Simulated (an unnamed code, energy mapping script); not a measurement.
**Gd2CCl2 monolayer: energy mapping under PBE+U (1.2 eV)**

How strongly do the moments of Gd2CCl2 monolayer couple under PBE+U (1.2 eV)? The plan is to run several orders and fit a Heisenberg model.

Program: the unnamed code. Level of theory: PBE with U = 1.2 eV on Gd f, ortho-atomic projectors; plane waves, U on orthogonalised atomic orbitals unless named otherwise, collinear spin, no spin–orbit coupling. Results are calculated unless marked as measured.

This is a report of a sequence of runs, with most program output left out.

**1. Starting point**

The cell holds 5 atoms: 2 Gd, 1 C and 2 Cl. Cell: a = 3.763 Å, b = 3.763 Å, c = 21.324 Å, α = 90.0°, β = 90.0°, γ = 120.0°. It derives from Gd2CCl2. one layer cut from the bulk crystal, unrelaxed, 15 A of vacuum. Vacuum lies along c.

A Hubbard U penalises fractional filling of the shell. It raises the cost of virtual hops to the neighbours, so couplings that rest on such hops usually weaken.

**2. A first run with parallel moments**

One run in the crystal's own cell, under PBE with U = 4.8 eV on Gd f, ortho-atomic projectors, shows which elements keep a moment. Transition or f elements with 0.3 μB or more enter the spin model; moments induced on other atoms do not.

Input file input.yaml:

```yaml
crystal:
  lattice:
    - [3.763299768, 0.0, 0.0]
    - [-1.881649884, 3.259113201, 0.0]
    - [0.0, 0.0, 21.324488]
  atoms:
    - { symbol: Gd, position: [0.666666667, 0.333333333, 0.435569], spin: 7.0 }
    - { symbol: Gd, position: [0.333333333, 0.666666667, 0.564431], spin: 7.0 }
    - { symbol: C, position: [0.0, 0.0, 0.5] }
    - { symbol: Cl, position: [0.333333333, 0.666666667, 0.351708] }
    - { symbol: Cl, position: [0.666666667, 0.333333333, 0.648292] }
magnetization:
  spin_polarized: true
kpoints:
  mp_grid: { grid: [8, 8, 1] }
hamiltonian:
  xc: pbe
  hubbard:
    sites: [{ species: Gd, l: f, u_eff: 4.8 }]
    projectors: ortho-atomic
scf:
  occupations: { method: fermi_dirac, width: 0.05 }
output:
  eigenvalues: true
```

Run with:

```
$ dft run input.yaml --threads 4 --pin off --max-ram 8192MiB --backend cpu --events-out ev --progress --plain --runs-dir out
```

Wall time 6.5 s (4 threads of Arm Neoverse V1, shared host); peak memory 0.77 GiB; 21 s of CPU time.

Spin moment in the sphere by atom:

```
atom  spin moment in the sphere (μB)
 Gd1                            6.94
 Gd2                            6.94
  C3                           -0.17
 Cl4                           -0.02
 Cl5                           -0.02
```

The run ends ferromagnetic; Gd carries the moments.

**3. A run to fix the orbital filling**

A corrected shell can settle in several orbital fillings. One parallel run, with an occupation width a fifth wider than the orders use, therefore is to supply the occupation matrices. All orders start from them.

input.yaml, the sections that differ from step 2:

```yaml
kpoints:
  mp_grid: { grid: [7, 7, 1] }
hamiltonian:
  xc: pbe
  hubbard:
    sites: [{ species: Gd, l: f, u_eff: 1.2 }]
    projectors: ortho-atomic
scf:
  occupations: { method: fermi_dirac, width: 0.06 }
# crystal, magnetization, output: as in step 2
```

Wall time 5.3 s (4 threads); peak memory 0.74 GiB.

Read from the output:

- final state: ferromagnetic
- electrons in the corrected shells: 7.088, 7.088 e
- largest moment: 6.905 μB

**4. Order 1: parallel, cell A of 5 atoms**

The parallel order is the zero of energy for this cell and mesh.

input.yaml, the sections that differ from step 3:

```yaml
hamiltonian:
  xc: pbe
  hubbard:
    sites:
      - { species: Gd, l: f, u_eff: 1.2 }
      - { site: 0, l: f, u_eff: 1.2, starting_ns: [{ spin: up, occupation_matrix: gd1_major }, { spin: down, occupation_matrix: gd1_minor }] }
      - { site: 1, l: f, u_eff: 1.2, starting_ns: [{ spin: up, occupation_matrix: gd2_major }, { spin: down, occupation_matrix: gd2_minor }] }
    projectors: ortho-atomic
    occupation_matrices:
      gd1_major:
        matrix:
          - [0.999, 0.0, 0.0, 0.0, 0.0, 0.0, 0.0]
          - [0.0, 0.999, 0.0, 0.0, 0.0, 0.0, 0.0]
          - [0.0, 0.0, 0.999, 0.0, 0.0, 0.0, 0.0]
          - [0.0, 0.0, 0.0, 0.998, 0.0, 0.0, 0.0]
          - [0.0, 0.0, 0.0, 0.0, 0.998, 0.0, 0.0]
          - [0.0, 0.0, 0.0, 0.0, 0.0, 0.999, 0.0]
          - [0.0, 0.0, 0.0, 0.0, 0.0, 0.0, 0.999]
      gd1_minor:
        matrix:
          - [0.009, 0.0, 0.0, 0.0, 0.0, 0.0, -0.009]
          - [0.0, 0.013, 0.0, 0.0, 0.007, 0.0, 0.0]
          - [0.0, 0.0, 0.013, 0.007, 0.0, 0.0, 0.0]
          - [0.0, 0.0, 0.007, 0.02, 0.0, 0.0, 0.0]
          - [0.0, 0.007, 0.0, 0.0, 0.02, 0.0, 0.0]
          - [0.0, 0.0, 0.0, 0.0, 0.0, 0.012, 0.0]
          - [-0.009, 0.0, 0.0, 0.0, 0.0, 0.0, 0.011]
      gd2_major:
        matrix:
          - [0.999, 0.0, 0.0, 0.0, 0.0, 0.0, 0.0]
          - [0.0, 0.999, 0.0, 0.0, 0.0, 0.0, 0.0]
          - [0.0, 0.0, 0.999, 0.0, 0.0, 0.0, 0.0]
          - [0.0, 0.0, 0.0, 0.998, 0.0, 0.0, 0.0]
          - [0.0, 0.0, 0.0, 0.0, 0.998, 0.0, 0.0]
          - [0.0, 0.0, 0.0, 0.0, 0.0, 0.999, 0.0]
          - [0.0, 0.0, 0.0, 0.0, 0.0, 0.0, 0.999]
      gd2_minor:
        matrix:
          - [0.009, 0.0, 0.0, 0.0, 0.0, 0.0, -0.009]
          - [0.0, 0.013, 0.0, 0.0, 0.007, 0.0, 0.0]
          - [0.0, 0.0, 0.013, 0.007, 0.0, 0.0, 0.0]
          - [0.0, 0.0, 0.007, 0.02, 0.0, 0.0, 0.0]
          - [0.0, 0.007, 0.0, 0.0, 0.02, 0.0, 0.0]
          - [0.0, 0.0, 0.0, 0.0, 0.0, 0.012, 0.0]
          - [-0.009, 0.0, 0.0, 0.0, 0.0, 0.0, 0.011]
scf:
  occupations: { method: fermi_dirac, width: 0.05 }
output:
  eigenvalues: true
  write_density: true
  write_potential: true
  elf: true
  volumetric_format: npy
# crystal, magnetization, kpoints: as in step 3
```

Run time: 5.3 s. Hardware: 4 threads; peak memory 0.77 GiB.

Spin moment in the sphere by atom:

```
atom  spin moment in the sphere (μB)
 Gd1                            6.90
 Gd2                            6.90
  C3                           -0.13
 Cl4                           -0.01
 Cl5                           -0.01
```

The run ends ferromagnetic.

Spin density in the ca plane at fractional y = 0.333, with atoms of Gd and Cl within 0.2 Å of it.

Values in units of 1e0 e/Å³, 6 rows by 16 columns, each cell a mean:
```
0.0 0.0 0.0 0.0 0.0 0.0 0.0 0.5 0.0 0.0 0.0 0.0 0.0 0.0 0.0 0.0
0.0 0.0 0.0 0.0 0.0 0.0 0.4 7.2 0.5 0.0 0.0 0.0 0.0 0.0 0.0 0.0
0.0 0.0 0.0 0.0 0.0 0.0 0.2 4.6 0.3 0.0 0.0 0.0 0.0 0.0 0.0 0.0
0.0 0.0 0.0 0.0 0.0 0.0 0.0 0.1 0.0 0.0 0.0 0.0 0.0 0.0 0.0 0.0
0.0 0.0 0.0 0.0 0.0 0.0 0.0 0.0 0.0 0.0 0.0 0.0 0.0 0.0 0.0 0.0
0.0 0.0 0.0 0.0 0.0 0.0 0.0 0.0 0.0 0.0 0.0 0.0 0.0 0.0 0.0 0.0
```
Columns run along c (16.0 Å, from fractional 0.09 to 0.84 of the cell), rows up along a (3.8 Å). Atoms in or near the plane, at fractional coordinates: Gd at (0.44, 0.67), Cl at (0.65, 0.67).

ELF in the ca plane at fractional y = 0.333, with atoms of Gd and Cl within 0.2 Å of it. It is the smooth field of the valence electrons, not physical close to the nuclei.

Values, 6 rows by 16 columns, each cell a mean:
```
0.00 0.00 0.00 0.00 0.08 0.27 0.23 0.61 0.27 0.21 0.13 0.73 0.82 0.39 0.03 0.00
0.00 0.00 0.00 0.00 0.01 0.02 0.42 0.66 0.45 0.13 0.32 0.72 0.76 0.57 0.06 0.00
0.00 0.00 0.00 0.00 0.02 0.06 0.38 0.74 0.39 0.14 0.27 0.76 0.81 0.53 0.05 0.00
0.00 0.00 0.00 0.01 0.16 0.44 0.23 0.39 0.29 0.24 0.12 0.59 0.72 0.28 0.02 0.00
0.00 0.00 0.00 0.03 0.36 0.74 0.46 0.15 0.60 0.31 0.23 0.11 0.13 0.02 0.00 0.00
0.00 0.00 0.00 0.02 0.31 0.70 0.39 0.13 0.51 0.30 0.17 0.21 0.30 0.07 0.00 0.00
```
Columns run along c (16.0 Å, from fractional 0.09 to 0.84 of the cell), rows up along a (3.8 Å). Atoms in or near the plane, at fractional coordinates: Gd at (0.44, 0.67), Cl at (0.65, 0.67).

**5. Run 2 (compensated +−; cell A, 5 atoms)**

This order reverses 3 of the 3 neighbours at 3.50 Å, 0 of the 6 neighbours at 3.76 Å and 3 of the 3 neighbours at 5.14 Å, counted for an average magnetic atom.

Changes to input.yaml since step 4:

```diff
@@ -7,3 +7,3 @@
     - { symbol: Gd, position: [0.666666667, 0.333333333, 0.435569], spin: 7.0 }
-    - { symbol: Gd, position: [0.333333333, 0.666666667, 0.564431], spin: 7.0 }
+    - { symbol: Gd, position: [0.333333333, 0.666666667, 0.564431], spin: -7.0 }
     - { symbol: C, position: [0.0, 0.0, 0.5] }
@@ -21,3 +21,3 @@
       - { site: 0, l: f, u_eff: 1.2, starting_ns: [{ spin: up, occupation_matrix: gd1_major }, { spin: down, occupation_matrix: gd1_minor }] }
-      - { site: 1, l: f, u_eff: 1.2, starting_ns: [{ spin: up, occupation_matrix: gd2_major }, { spin: down, occupation_matrix: gd2_minor }] }
+      - { site: 1, l: f, u_eff: 1.2, starting_ns: [{ spin: up, occupation_matrix: gd2_minor }, { spin: down, occupation_matrix: gd2_major }] }
     projectors: ortho-atomic
```

It took 8.2 s on 4 threads; peak memory 0.73 GiB; 31 s of CPU time.

Spin moment in the sphere by atom:

```
atom  spin moment in the sphere (μB)
 Gd1                            6.91
 Gd2                           -6.91
  C3                            0.00
 Cl4                           -0.01
 Cl5                            0.01
```

The run ends antiferromagnetic, 4.68 meV a magnetic atom above the parallel order of its cell.

Spin density in the ca plane at fractional y = 0.333, with atoms of Gd and Cl within 0.2 Å of it.

Ten even steps from '0' (0 e/Å³) to '9' (10 e/Å³), each cell a mean:
```
00000000000000000000000000000000000000000000
00000000000000000000000022000000000000000000
00000000000000000000000289200000000000000000
00000000000000000000000299200000000000000000
00000000000000000000000023000000000000000000
00000000000000000000000000000000000000000000
00000000000000000000000000000000000000000000
00000000000000000000000000000000000000000000
00000000000000000000000000000000000000000000
00000000000000000000000000000000000000000000
```
Columns run along c (16.0 Å, from fractional 0.02 to 0.77 of the cell), rows up along a (3.8 Å). Atoms in or near the plane, at fractional coordinates: Gd at (0.44, 0.67), Cl at (0.65, 0.67).

ELF in the ca plane at fractional y = 0.333, with atoms of Gd and Cl within 0.2 Å of it. It is the smooth field of the valence electrons, not physical close to the nuclei.

Ten even steps from '0' (0.00) to '9' (0.89), each cell a mean:
```
00000000000000000234421355313421002699986310
00000000000000000001004899831221026999998520
00000000000000000000016966961111148975899631
00000000000000000000016965961111148974899631
00000000000000000001014899841121026998998520
00000000000000000134311466422321013799986310
00000000000000002467752111246521111256642100
00000000000000013578874102477522321011100000
00000000000000013678874102577522321000000000
00000000000000002467752011246521110246542000
```
Columns run along c (16.0 Å, from fractional 0.02 to 0.77 of the cell), rows up along a (3.8 Å). Atoms in or near the plane, at fractional coordinates: Gd at (0.44, 0.67), Cl at (0.65, 0.67).

**6. Order 3: parallel, cell B of 10 atoms**

The parallel order again, as the reference for this cell.

Changes to input.yaml since step 5:

```diff
@@ -3,10 +3,15 @@
     - [3.763299768, 0.0, 0.0]
-    - [-1.881649884, 3.259113201, 0.0]
+    - [-3.763299768, 6.518226402, 0.0]
     - [0.0, 0.0, 21.324488]
   atoms:
-    - { symbol: Gd, position: [0.666666667, 0.333333333, 0.435569], spin: 7.0 }
-    - { symbol: Gd, position: [0.333333333, 0.666666667, 0.564431], spin: -7.0 }
+    - { symbol: Gd, position: [0.666666667, 0.166666666, 0.435569], spin: 7.0 }
+    - { symbol: Gd, position: [0.666666667, 0.666666667, 0.435569], spin: 7.0 }
+    - { symbol: Gd, position: [0.333333333, 0.333333334, 0.564431], spin: 7.0 }
+    - { symbol: Gd, position: [0.333333333, 0.833333333, 0.564431], spin: 7.0 }
     - { symbol: C, position: [0.0, 0.0, 0.5] }
-    - { symbol: Cl, position: [0.333333333, 0.666666667, 0.351708] }
-    - { symbol: Cl, position: [0.666666667, 0.333333333, 0.648292] }
+    - { symbol: C, position: [0.0, 0.5, 0.5] }
+    - { symbol: Cl, position: [0.333333333, 0.333333334, 0.351708] }
+    - { symbol: Cl, position: [0.333333333, 0.833333333, 0.351708] }
+    - { symbol: Cl, position: [0.666666667, 0.166666666, 0.648292] }
+    - { symbol: Cl, position: [0.666666667, 0.666666667, 0.648292] }
 magnetization:
@@ -14,3 +19,3 @@
 kpoints:
-  mp_grid: { grid: [7, 7, 1] }
+  mp_grid: { grid: [8, 4, 1] }
 hamiltonian:
@@ -21,3 +26,5 @@
       - { site: 0, l: f, u_eff: 1.2, starting_ns: [{ spin: up, occupation_matrix: gd1_major }, { spin: down, occupation_matrix: gd1_minor }] }
-      - { site: 1, l: f, u_eff: 1.2, starting_ns: [{ spin: up, occupation_matrix: gd2_minor }, { spin: down, occupation_matrix: gd2_major }] }
+      - { site: 1, l: f, u_eff: 1.2, starting_ns: [{ spin: up, occupation_matrix: gd1_major }, { spin: down, occupation_matrix: gd1_minor }] }
+      - { site: 2, l: f, u_eff: 1.2, starting_ns: [{ spin: up, occupation_matrix: gd2_major }, { spin: down, occupation_matrix: gd2_minor }] }
+      - { site: 3, l: f, u_eff: 1.2, starting_ns: [{ spin: up, occupation_matrix: gd2_major }, { spin: down, occupation_matrix: gd2_minor }] }
     projectors: ortho-atomic
@@ -64,5 +71 @@
   eigenvalues: true
-  write_density: true
-  write_potential: true
-  elf: true
-  volumetric_format: npy
```

Wall time 27 s (4 threads); peak memory 1.9 GiB; 1.8 min of CPU time.

The run ends ferromagnetic. For each magnetic atom its energy differs from the parallel run of the first cell by -0.93 meV, an error that one common reference would have brought in.

**7. Order 4: compensated +−−+, cell B of 10 atoms**

This order reverses 2 of the 3 neighbours at 3.50 Å, 4 of the 6 neighbours at 3.76 Å and 0 of the 3 neighbours at 5.14 Å, counted for an average magnetic atom.

Changes to input.yaml since step 6:

```diff
@@ -7,4 +7,4 @@
     - { symbol: Gd, position: [0.666666667, 0.166666666, 0.435569], spin: 7.0 }
-    - { symbol: Gd, position: [0.666666667, 0.666666667, 0.435569], spin: 7.0 }
-    - { symbol: Gd, position: [0.333333333, 0.333333334, 0.564431], spin: 7.0 }
+    - { symbol: Gd, position: [0.666666667, 0.666666667, 0.435569], spin: -7.0 }
+    - { symbol: Gd, position: [0.333333333, 0.333333334, 0.564431], spin: -7.0 }
     - { symbol: Gd, position: [0.333333333, 0.833333333, 0.564431], spin: 7.0 }
@@ -26,4 +26,4 @@
       - { site: 0, l: f, u_eff: 1.2, starting_ns: [{ spin: up, occupation_matrix: gd1_major }, { spin: down, occupation_matrix: gd1_minor }] }
-      - { site: 1, l: f, u_eff: 1.2, starting_ns: [{ spin: up, occupation_matrix: gd1_major }, { spin: down, occupation_matrix: gd1_minor }] }
-      - { site: 2, l: f, u_eff: 1.2, starting_ns: [{ spin: up, occupation_matrix: gd2_major }, { spin: down, occupation_matrix: gd2_minor }] }
+      - { site: 1, l: f, u_eff: 1.2, starting_ns: [{ spin: up, occupation_matrix: gd1_minor }, { spin: down, occupation_matrix: gd1_major }] }
+      - { site: 2, l: f, u_eff: 1.2, starting_ns: [{ spin: up, occupation_matrix: gd2_minor }, { spin: down, occupation_matrix: gd2_major }] }
       - { site: 3, l: f, u_eff: 1.2, starting_ns: [{ spin: up, occupation_matrix: gd2_major }, { spin: down, occupation_matrix: gd2_minor }] }
```

Elapsed: 14 s, on 4 threads; peak memory 1.9 GiB.

The run ends antiferromagnetic, 4.87 meV a magnetic atom above the parallel order of its cell.

**8. Run 5 (compensated +−+−; cell B, 10 atoms)**

This order reverses 1 of the 3 neighbours at 3.50 Å, 4 of the 6 neighbours at 3.76 Å and 3 of the 3 neighbours at 5.14 Å, counted for an average magnetic atom.

Changes to input.yaml since step 7:

```diff
@@ -8,4 +8,4 @@
     - { symbol: Gd, position: [0.666666667, 0.666666667, 0.435569], spin: -7.0 }
-    - { symbol: Gd, position: [0.333333333, 0.333333334, 0.564431], spin: -7.0 }
-    - { symbol: Gd, position: [0.333333333, 0.833333333, 0.564431], spin: 7.0 }
+    - { symbol: Gd, position: [0.333333333, 0.333333334, 0.564431], spin: 7.0 }
+    - { symbol: Gd, position: [0.333333333, 0.833333333, 0.564431], spin: -7.0 }
     - { symbol: C, position: [0.0, 0.0, 0.5] }
@@ -27,4 +27,4 @@
       - { site: 1, l: f, u_eff: 1.2, starting_ns: [{ spin: up, occupation_matrix: gd1_minor }, { spin: down, occupation_matrix: gd1_major }] }
-      - { site: 2, l: f, u_eff: 1.2, starting_ns: [{ spin: up, occupation_matrix: gd2_minor }, { spin: down, occupation_matrix: gd2_major }] }
-      - { site: 3, l: f, u_eff: 1.2, starting_ns: [{ spin: up, occupation_matrix: gd2_major }, { spin: down, occupation_matrix: gd2_minor }] }
+      - { site: 2, l: f, u_eff: 1.2, starting_ns: [{ spin: up, occupation_matrix: gd2_major }, { spin: down, occupation_matrix: gd2_minor }] }
+      - { site: 3, l: f, u_eff: 1.2, starting_ns: [{ spin: up, occupation_matrix: gd2_minor }, { spin: down, occupation_matrix: gd2_major }] }
     projectors: ortho-atomic
```

Run time: 26 s. Hardware: 4 threads; peak memory 2 GiB.

The run ends antiferromagnetic, 1.74 meV a magnetic atom above the parallel order of its cell.

[end of part 1 of 2]

[Logs and program files are shortened in this print: banners, set-up blocks, solver, clock and traceback lines can be left out without a mark of their own.]

[Logs are printed without paths, hosts, clocks, repeated set-up lines and the standing remarks that a program may print on its own settings, such as how far it seeks lower states.]

[Hosts, paths, dates, database ids (printed as entryN), source tags and the programs' standing remarks are cut or masked in the printed files.]

[Where a cell is said to come from a database of computed structures, the database is the Materials Project.]
